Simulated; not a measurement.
# Charge trapping in a frame of ionic liquid ethylpyridinium triflate with water from 350 K (113 atoms), part 4 of 5

Aim: add and remove one electron in a frame of ionic liquid ethylpyridinium triflate with water from 350 K (113 atoms), with atoms held and relaxed, and read trapping energy and localisation.

Kohn-Sham DFT, PBEsol, PAW (set soft_2), plane waves.

The cell: 32 C, 4 N, 46 H, 15 O, 4 S and 12 F. The network of contacts between molecules at the start is that of the classical potential that made the cell. Only the Γ point is sampled, in a cell whose shortest periodic width is 11 Å. The liquid is relaxed first.

So far. Step 6 (An extra electron, atoms relaxed): The relaxation converged after 14 steps, 0.125 eV below its start, with a largest force component of 0.035 eV/Å. Step 6 (An extra electron, atoms relaxed): An extra electron, atoms relaxed: the energy stands 2.87 eV above that of the reference, with a moment of 1.00 μB.

## 7. An extra electron, levels at the relaxed geometry

A single point at the new geometry gives levels and spin density.

The input, input.yaml:

```yaml
crystal:
  lattice:
    - [10.77875, 0.0, 0.0]
    - [0.0, 10.77875, 0.0]
    - [0.0, 0.0, 10.77875]
  atoms:
    - { symbol: C, position: [0.86119, 0.04317, 0.80957] }
    - { symbol: C, position: [0.92007, 0.02208, 0.93559] }
    - { symbol: "N", position: [0.84759, 0.93471, 0.01095] }
    - { symbol: C, position: [0.89433, 0.82106, 0.03883] }
    - { symbol: C, position: [0.82573, 0.7379, 0.10684] }
    - { symbol: C, position: [0.70709, 0.77061, 0.14814] }
    [... 101 atom lines left out ...]
    - { symbol: O, position: [0.46785, 0.3814, 0.55538] }
    - { symbol: H, position: [0.4022, 0.4467, 0.55419] }
    - { symbol: H, position: [0.4531, 0.33419, 0.63203] }
    - { symbol: O, position: [0.29163, 0.55622, 0.53241] }
    - { symbol: H, position: [0.31701, 0.63516, 0.49321] }
    - { symbol: H, position: [0.23114, 0.57752, 0.59804] }
total_charge: -1
kpoints:
  mp_grid: { grid: [1, 1, 1] }
hamiltonian:
  xc: pbesol
scf:
  occupations: { method: fermi_dirac, width: 0.01 }
  lower_state_search: "off"
output:
  forces: true
  stress: true
  populations: true
  dos:
    method: { smearing: { sigma: 0.08 } }
    de: 0.1
    projected: { site_lists: { C: [C], F: [F], H: [H], "N": ["N"], O: [O] } }
  eigenvalues: true
  write_density: true
  write_potential: true
  volumetric_format: npy
magnetization:
  spin_polarized: true
  initial_magnetization: 1
```

Run with:

```sh
dft run input.yaml --threads 4 --pin off --max-ram 8192MiB --backend cpu --events-out ev --progress --plain --runs-dir out
```

Numbers of over 12 decimals in the logs are rounded to 6 here.

The log of the run:

```text
[...]
Crystal: 113 atoms, lattice volume = 1252.291 Å³
Basis set: ecut = 420 eV, 24405 PW (Γ), exchange–correlation on 150×150×150 points (8 copies of the dense FFT grid, shifted against one another)
Bands: 310, of which v1, the nominal top of the filled ones, is band 197 counted from 1 (196 counted from 0)
Symmetry: 1 space group operations
[...]
k-points: 1
[... 18 lines on functional and potentials left out ...]
Starting moments: Σ|m| = 1 μB on 113 of 113 sites
[...]
SCF iter   1: F=—  HF=-31728.545781 eV  |F-HF|=—  |Δ(HF+E_count)|=         —  Δρ=5.84e-2 (↑5.84e-2 ↓5.84e-2)  dr2=1.59e2  dr2_m=9.20e-2  M=1.000 μB ∫|m|=1.034 μB  β_m=1.00  ethr=3.10e-3  ⟨swp⟩=5.0  Hψ=2562  notcnv=0  defer=153
[...]
SCF iter   2: F=—  HF=-31693.568933 eV  |F-HF|=—  |Δ(HF+E_count)|=         —  Δρ=3.47e-2 (↑3.47e-2 ↓3.44e-2)  dr2=5.33e1  dr2_m=6.92e-2  M=0.836 μB ∫|m|=0.962 μB  β_m=0.30  ethr=3.10e-3  ⟨swp⟩=2.0  Hψ=1098  notcnv=0  defer=212
[...]
SCF iter   6: F=—  HF=-31675.825741 eV  |F-HF|=—  |Δ(HF+E_count)|=   6.57e-2  Δρ=3.09e-3 (↑3.09e-3 ↓2.04e-3)  dr2=3.96e-1  dr2_m=1.60e-2  M=1.000 μB ∫|m|=1.154 μB  β_m=0.30  ethr=2.63e-4  ⟨swp⟩=2.0  Hψ=710  notcnv=0  defer=212
[...]
spin-set hold released at iteration 6 (site moments contracting): the magnetisation degrees of freedom join the quasi-Newton model from the next iteration; the mixer history was flushed
SCF iter   7: F=—  HF=-31675.870797 eV  |F-HF|=—  |Δ(HF+E_count)|=   4.51e-2  Δρ=4.38e-3 (↑4.38e-3 ↓1.44e-3)  dr2=9.08e-1  dr2_m=4.36e-2  M=0.998 μB ∫|m|=1.150 μB  β_m=0.19  ethr=1.01e-4  ⟨swp⟩=2.0  Hψ=690  notcnv=0  defer=212  recentre
SCF iter   8: F=—  HF=-31675.848694 eV  |F-HF|=—  |Δ(HF+E_count)|=   2.21e-2  Δρ=2.52e-3 (↑2.52e-3 ↓1.48e-3)  dr2=2.64e-1  dr2_m=1.33e-2  M=1.000 μB ∫|m|=1.142 μB  β_m=0.19  ethr=1.01e-4  ⟨swp⟩=2.0  Hψ=422  notcnv=0  defer=212
[...]
SCF iter  20: F=-31675.913311 eV  HF=-31675.913311 eV  |F-HF|=1.07e-8  |Δ(HF+E_count)|=   4.02e-9  Δρ=6.58e-7 (↑6.58e-7 ↓1.94e-7)  dr2=1.81e-8  dr2_m=1.22e-9  M=1.000 μB ∫|m|=1.155 μB  β_m=0.56  ethr=6.88e-12  ⟨swp⟩=6.0  Hψ=2906  notcnv=0
SCF iter  21: F=-31675.913311 eV  HF=-31675.913311 eV  |F-HF|=1.95e-9  |Δ(HF+E_count)|=   1.50e-9  Δρ=2.82e-7 (↑2.82e-7 ↓1.83e-7)  dr2=4.43e-9  dr2_m=1.68e-10  M=1.000 μB ∫|m|=1.155 μB  ethr=4.60e-12  ⟨swp⟩=7.0  Hψ=3165  notcnv=0
SCF 1 converged in 21 iterations: F = -31675.913311 eV  dr2 = 4.43e-9
[...]
SCF converged after 21 iterations
Magnetization: 0.9999 μB (197.0000 up, 196.0000 down)
Absolute magnetization: 1.1551 μB (∫|ρ↑−ρ↓|, with the PAW one-centre terms)
[...]
Per-site moments (μB) at R_I (Å): [(0.00121222, 0.453446), (-0.000870481, 0.453597), (0.043555, 0.560265), (0.00926673, 0.451596), (0.00256304, 0.449960), [...]
Free energy (F): -31675.913311 eV
[...]
Internal energy: -31675.910832 eV  (E = F + TS)
E sigma→0 (E₀):  -31675.912072 eV
Entropy (-TS):   -0.002480 eV (-0.022 meV/atom)
Fermi energy:    2.951332 eV
[...]
Σ components = -31675.913311   (vs F -31675.913311, Δ=0.00e0)
--- Forces (eV/Å), atoms counted from 1 ---
  atom   1  C     -0.00026689    -0.00139776     0.00615109
  atom   2  C     -0.00075146     0.00171070    -0.00258476
  atom   3  N      0.00377824    -0.00120045     0.00317904
  atom   4  C      0.00357022    -0.01012552     0.00132439
[...]
atom 113  H      0.00239374    -0.00173569    -0.00068730
  max |Σ_I F_I| component: 4.77e-5 eV/Å
--- Stress (GPa, compression-positive) ---
        0.392879      -0.114172      -0.054910
       -0.114171       0.388771      -0.006455
       -0.054910      -0.006455       0.418588
  P = ⅓ Tr σ = 0.4001 GPa (4.001 kbar)
--- Band table (eV) ---
[...]
--- Löwdin populations: 113 sites ---
  site symbol       q [e]    m [muB]
     0      C      4.4771     0.0049
     1      C      4.1795    -0.0036
     2      N      4.9336     0.0777
[...]
112      H      0.6155     0.0000
  spilling = 0.014439 (of n_electrons = 393.000000)
```

The job ended after 58 s (4 threads of Arm Neoverse V1, shared host; peak memory 2.3 GiB).

An extra electron, levels at the relaxed geometry: the energy stands 2.87 eV above that of the reference, with a moment of 1.00 μB.

A closer look about N21, which holds the most spin: 14 atoms, nearest first, numbered in the order of the input, with positions taken from that point.

```
atom      x      y      z  distance (Å)  Löwdin charge (e)
 N21   0.00   0.00   0.00          0.00               0.05
 C22  -0.69   1.17   0.11          1.36              -0.02
 C26   1.15  -0.05  -0.73          1.37              -0.04
 C20  -0.56  -1.22   0.59          1.47              -0.18
 H31   0.08  -2.05   0.25          2.06               0.19
 H30  -1.56  -1.37   0.14          2.08               0.22
 H32  -1.58   1.15   0.74          2.09               0.23
 H36   1.66  -1.02  -0.79          2.11               0.22
 C23  -0.24   2.31  -0.51          2.38              -0.14
 C25   1.63   1.08  -1.35          2.38              -0.13
 C19  -0.64  -1.17   2.10          2.49              -0.48
 H28  -1.23  -0.31   2.44          2.76               0.21
 C24   0.93   2.28  -1.28          2.78              -0.15
 H27   0.36  -1.13   2.55          2.81               0.21
```

The distance from N21 to C26 changes most, from 1.35 Å in the neutral cell to 1.37 Å.

The levels nearest the highest filled one (over half full), pooled over k-points and spins:

```
level less the highest filled one (eV)  occupation
                                 -3.27           1
                                 -3.23           1
                                 -3.23           1
                                     0       0.973
                                0.0718       0.027
                                 0.141           0
                                 0.198           0
                                 0.261           0
```

Spin density in the ac plane at fractional y = 0.369, with atoms of C and N and H and S and O within 0.2 Å of it.

Ten even steps from '0' (-0.23 × 1e-2 e/Å³) to '9' (5.23 × 1e-2 e/Å³), each cell a mean:
```
000000000000000000000000000000
000000000000000000000000000000
000000000000000000000000000000
000000000000000000000000000000
000000000000000000000000000000
000000000000000000000000000000
001111000000000000000000000000
015421000000000000000000000000
002211000000000000000000000011
110000000000000000000000000279
310000000000000000000000000167
000000000000000000000000000000
242100000000000000000000000000
463100000000000000000000000000
122100000000000000000000000000
000000000000000000000000000000
000000000000111000000000000000
000000000001211000000000000000
000000000000000000000000000000
000000000000000000000000000000
000000000000000000000000000000
000000000000000000000000000000
000000000000120000000000000000
000000000000010000000000000000
```
Columns run along a (10.8 Å), rows up along c (10.8 Å). Atoms in or near the plane, at fractional coordinates: C at (0.76, 0.58), N at (0.99, 0.57), H at (0.03, 0.76), H at (0.96, 0.38), C at (0.42, 0.27), C at (0.45, 0.05), H at (0.50, 0.97), S at (0.97, 0.07), O at (0.47, 0.56).

## 8. Neutral at the geometry of the electron

The neutral cell at the new geometry gives the energy of that geometry without the charge.

The input, input.yaml:

```yaml
crystal:
  lattice:
    - [10.77875, 0.0, 0.0]
    - [0.0, 10.77875, 0.0]
    - [0.0, 0.0, 10.77875]
  atoms:
    [... the 113 atom lines of step 7 ...]
kpoints:
  mp_grid: { grid: [1, 1, 1] }
hamiltonian:
  xc: pbesol
scf:
  occupations: { method: fixed }
output:
  forces: true
  stress: true
  populations: true
  dos:
    method: { smearing: { sigma: 0.08 } }
    de: 0.1
    projected: { site_lists: { C: [C], F: [F], H: [H], "N": ["N"], O: [O] } }
  eigenvalues: true
```

The log of the run:

```text
[...]
Crystal: 113 atoms, lattice volume = 1252.291 Å³
Basis set: ecut = 420 eV, 24405 PW (Γ), exchange–correlation on 150×150×150 points (8 copies of the dense FFT grid, shifted against one another)
Bands: 309, of which v1, the nominal top of the filled ones, is band 196 counted from 1 (195 counted from 0)
Symmetry: 1 space group operations
[...]
k-points: 1
[...]
SCF iter   1: F=—  HF=-31678.953624 eV  |F-HF|=—  |Δ(HF+E_count)|=         —  Δρ=7.16e-3  dr2=9.89e-1  ethr=1.77e-3  ⟨swp⟩=4.0  Hψ=1152  notcnv=0  defer=110
[...]
SCF iter   9: F=—  HF=-31678.616211 eV  |F-HF|=—  |Δ(HF+E_count)|=   3.20e-6  Δρ=5.76e-6  dr2=4.13e-7  ethr=1.11e-9  ⟨swp⟩=2.0  Hψ=384  notcnv=0  defer=105
SCF iter  10: F=-31678.616212 eV  HF=-31678.616212 eV  |F-HF|=3.23e-8  |Δ(HF+E_count)|=   5.09e-7  Δρ=2.82e-6  dr2=9.26e-8  ethr=2.55e-11  ⟨swp⟩=18.0  Hψ=2146  notcnv=0
SCF 1 converged in 10 iterations: F = -31678.616212 eV  dr2 = 9.26e-8
[...]
SCF converged after 10 iterations
Free energy (F): -31678.616212 eV
[...]
Internal energy: -31678.616212 eV  (E = F + TS)
E sigma→0 (E₀):  -31678.616212 eV
Fermi energy:    -0.143063 eV
[...]
Σ components = -31678.616212   (vs F -31678.616212, Δ=0.00e0)
--- Forces (eV/Å), atoms counted from 1 ---
  atom   1  C     -0.07731334    -0.05043587     0.03216437
  atom   2  C      0.19868415     0.13726892    -0.13958349
  atom   3  N     -0.42375592    -0.41200897     0.30412746
  atom   4  C      0.00527785     0.67432399    -0.27721702
[...]
atom 113  H      0.02494410     0.02363997     0.00729652
  max |Σ_I F_I| component: 2.33e-4 eV/Å
--- Stress (GPa, compression-positive) ---
        0.173692       0.134047       0.108904
        0.134048       0.408363      -0.055174
        0.108904      -0.055173       0.347404
  P = ⅓ Tr σ = 0.3098 GPa (3.098 kbar)
--- Band table (eV) ---
[...]
--- Löwdin populations: 113 sites ---
  site symbol       q [e]
     0      C      4.4725
     1      C      4.1777
     2      N      4.8969
[...]
112      H      0.6152
  spilling = 0.014555 (of n_electrons = 392.000000)
```

It took 19 s on 4 threads; peak memory 1.5 GiB; 69 s of CPU time.

Neutral at the geometry of the electron: the energy stands 0.162 eV above that of the reference.

## 9. An extra hole, atoms held

The electron count changes by one with the atoms held: a vertical process, on a uniform background, with spin and a narrow Fermi–Dirac smearing. Its energy against the neutral cell hangs on the program's zero of potential.

input.yaml, as its differences from that of step 8:

```diff
@@ -6,3 +6,4 @@
   atoms:
-    [... the 113 atom lines of step 7 ...]
+    [... the 113 atom lines of step 4 ...]
+total_charge: 1
 kpoints:
@@ -12,3 +13,4 @@
 scf:
-  occupations: { method: fixed }
+  occupations: { method: fermi_dirac, width: 0.01 }
+  lower_state_search: "off"
 output:
@@ -22 +24,7 @@
   eigenvalues: true
+  write_density: true
+  write_potential: true
+  volumetric_format: npy
+magnetization:
+  spin_polarized: true
+  initial_magnetization: 1
```

The log of the run:

```text
[...]
Crystal: 113 atoms, lattice volume = 1252.291 Å³
Basis set: ecut = 420 eV, 24405 PW (Γ), exchange–correlation on 150×150×150 points (8 copies of the dense FFT grid, shifted against one another)
Bands: 309, of which v1, the nominal top of the filled ones, is band 196 counted from 1 (195 counted from 0)
Symmetry: 1 space group operations
[...]
k-points: 1
[... 18 lines on functional and potentials left out ...]
Starting moments: Σ|m| = 1 μB on 113 of 113 sites
[...]
SCF iter   1: F=—  HF=-31732.005132 eV  |F-HF|=—  |Δ(HF+E_count)|=         —  Δρ=5.98e-2 (↑5.90e-2 ↓5.98e-2)  dr2=1.65e2  dr2_m=1.43e-1  M=1.000 μB ∫|m|=1.036 μB  β_m=1.00  ethr=3.10e-3  ⟨swp⟩=5.0  Hψ=2558  notcnv=0  defer=160
[...]
SCF iter   2: F=—  HF=-31695.507012 eV  |F-HF|=—  |Δ(HF+E_count)|=         —  Δρ=3.53e-2 (↑3.46e-2 ↓3.53e-2)  dr2=5.34e1  dr2_m=1.35e-1  M=0.133 μB ∫|m|=0.246 μB  β_m=0.30  ethr=3.10e-3  ⟨swp⟩=2.0  Hψ=1094  notcnv=0  defer=210
[...]
SCF iter  17: F=—  HF=-31678.662744 eV  |F-HF|=—  |Δ(HF+E_count)|=   2.74e-1  Δρ=1.02e-2 (↑2.83e-3 ↓1.02e-2)  dr2=3.82e0  dr2_m=1.68e-1  M=1.000 μB ∫|m|=1.129 μB  β_m=0.30  ethr=2.92e-4  ⟨swp⟩=1.0  Hψ=408  notcnv=0  defer=210
[...]
SCF iter  19: F=—  HF=-31678.820367 eV  |F-HF|=—  |Δ(HF+E_count)|=   4.26e-1  Δρ=1.33e-2 (↑2.07e-3 ↓1.33e-2)  dr2=4.03e0  dr2_m=4.89e-1  M=0.991 μB ∫|m|=1.170 μB  β_m=0.16  ethr=2.92e-4  ⟨swp⟩=2.0  Hψ=939  notcnv=0  defer=210
[...]
SCF iter  60: F=-31678.304142 eV  HF=-31678.304142 eV  |F-HF|=6.65e-9  |Δ(HF+E_count)|=  4.18e-10  Δρ=5.76e-7 (↑1.47e-7 ↓5.76e-7)  dr2=7.66e-9  dr2_m=9.18e-10  M=1.000 μB ∫|m|=1.134 μB  β_m=0.10  ethr=5.15e-12  ⟨swp⟩=6.0  Hψ=2505  notcnv=0
SCF iter  61: F=-31678.304142 eV  HF=-31678.304142 eV  |F-HF|=2.11e-10  |Δ(HF+E_count)|=  4.73e-11  Δρ=1.58e-7 (↑1.07e-7 ↓1.58e-7)  dr2=3.78e-10  dr2_m=1.40e-10  M=1.000 μB ∫|m|=1.134 μB  ethr=1.96e-12  ⟨swp⟩=5.0  Hψ=2308  notcnv=0
SCF 1 converged in 61 iterations: F = -31678.304142 eV  dr2 = 3.78e-10
[...]
SCF converged after 61 iterations
Magnetization: 1.0000 μB (196.0000 up, 195.0000 down)
Absolute magnetization: 1.1345 μB (∫|ρ↑−ρ↓|, with the PAW one-centre terms)
[...]
Per-site moments (μB) at R_I (Å): [(0.000602955, 0.453493), (0.000449203, 0.453605), (0.000234832, 0.555347), (0.000321932, 0.452013), (-2.1388847503338273e-5, [...]
Free energy (F): -31678.304142 eV
[...]
Internal energy: -31678.287303 eV  (E = F + TS)
E sigma→0 (E₀):  -31678.295723 eV
Entropy (-TS):   -0.016839 eV (-0.149 meV/atom)
Fermi energy:    -0.672872 eV
[...]
Σ components = -31678.304142   (vs F -31678.304142, Δ=0.00e0)
--- Forces (eV/Å), atoms counted from 1 ---
  atom   1  C      0.05166728     0.01116493     0.04200859
  atom   2  C     -0.06190373    -0.01101520    -0.01484883
  atom   3  N      0.00129448     0.03044241    -0.01558067
  atom   4  C     -0.02156244    -0.02023465     0.01918110
[...]
atom 113  H      0.02932135    -0.03888588    -0.05350809
  max |Σ_I F_I| component: 2.23e-5 eV/Å
--- Stress (GPa, compression-positive) ---
        0.615041      -0.090657       0.003510
       -0.090657       0.677884       0.053912
        0.003509       0.053913       0.554938
  P = ⅓ Tr σ = 0.6160 GPa (6.160 kbar)
--- Band table (eV) ---
[...]
--- Löwdin populations: 113 sites ---
  site symbol       q [e]    m [muB]
     0      C      4.4683     0.0025
     1      C      4.1712     0.0018
     2      N      4.8894     0.0002
[...]
112      H      0.6116    -0.0010
  spilling = 0.014459 (of n_electrons = 391.000000)
```

The job ended after 1.8 min (4 threads; peak memory 2.3 GiB; 7 min of CPU time).

An extra hole, atoms held: the energy stands 0.474 eV above that of the reference, with a moment of 1.00 μB.

The levels nearest the highest filled one (over half full), pooled over k-points and spins:

```
level less the highest filled one (eV)  occupation
                               -0.0933           1
                               -0.0301       0.973
                               -0.0228       0.945
                                     0       0.635
                                0.0077       0.447
                                  3.63           0
                                  3.63           0
                                  3.71           0
```

Spin density in the ab plane at fractional z = 0.001, with atoms of N and H and O and C and F within 0.2 Å of it.

Ten even steps from '_' (0.00 e/Å³) to '@' (0.11 e/Å³), each cell a mean:
```
____________________________________________________________
____________________________________________________________
____________________________________________________________
____________________________________________________________
____________________________________________________________
____________________________________________________________
____________________________________________________________
____________________________________________________________
____________________________________________________________
____________________________________________________________
____________________________________________________________
____________________________________________________________
____________________________________________________________
____________________________________________________________
__::--..____________________________________________________
__==@@--____________________________________________________
::@@**______________________________________________________
..--::______________________________________________________
____________________________________________________________
____________________________________________________________
____________________________________________________________
____________________________________________________________
____________________________________________________________
____________________________________________________________
```
Columns run along a (10.8 Å), rows up along b (10.8 Å). Atoms in or near the plane, at fractional coordinates: N at (0.84, 0.93), H at (0.93, 0.10), H at (0.99, 0.80), H at (0.69, 0.04), O at (0.06, 0.32), C at (0.84, 0.41), F at (0.34, 0.12).

## 10. An extra hole, atoms relaxed

The atoms now respond to the charge; the energy gained comes from screening by the atoms, from trapping if the charge localises, and from any strain left in the reference.

Input and log are left out; they have the form of those shown for this kind of step.

It took 7.2 min on 4 threads of Arm Neoverse V1, shared host; peak memory 2.3 GiB.

The relaxation converged after 10 steps, 0.0675 eV below its start, with a largest force component of 0.049 eV/Å.

An extra hole, atoms relaxed: the energy stands 0.407 eV above that of the reference, with a moment of 1.00 μB.

[end of part 4 of 5]

[Logs are printed without paths, hosts, clocks, repeated set-up lines and the standing remarks that a program may print on its own settings, such as how far it seeks lower states.]

[Hosts, paths, dates, database ids (printed as entryN), source tags and the programs' standing remarks are cut or masked in the printed files.]
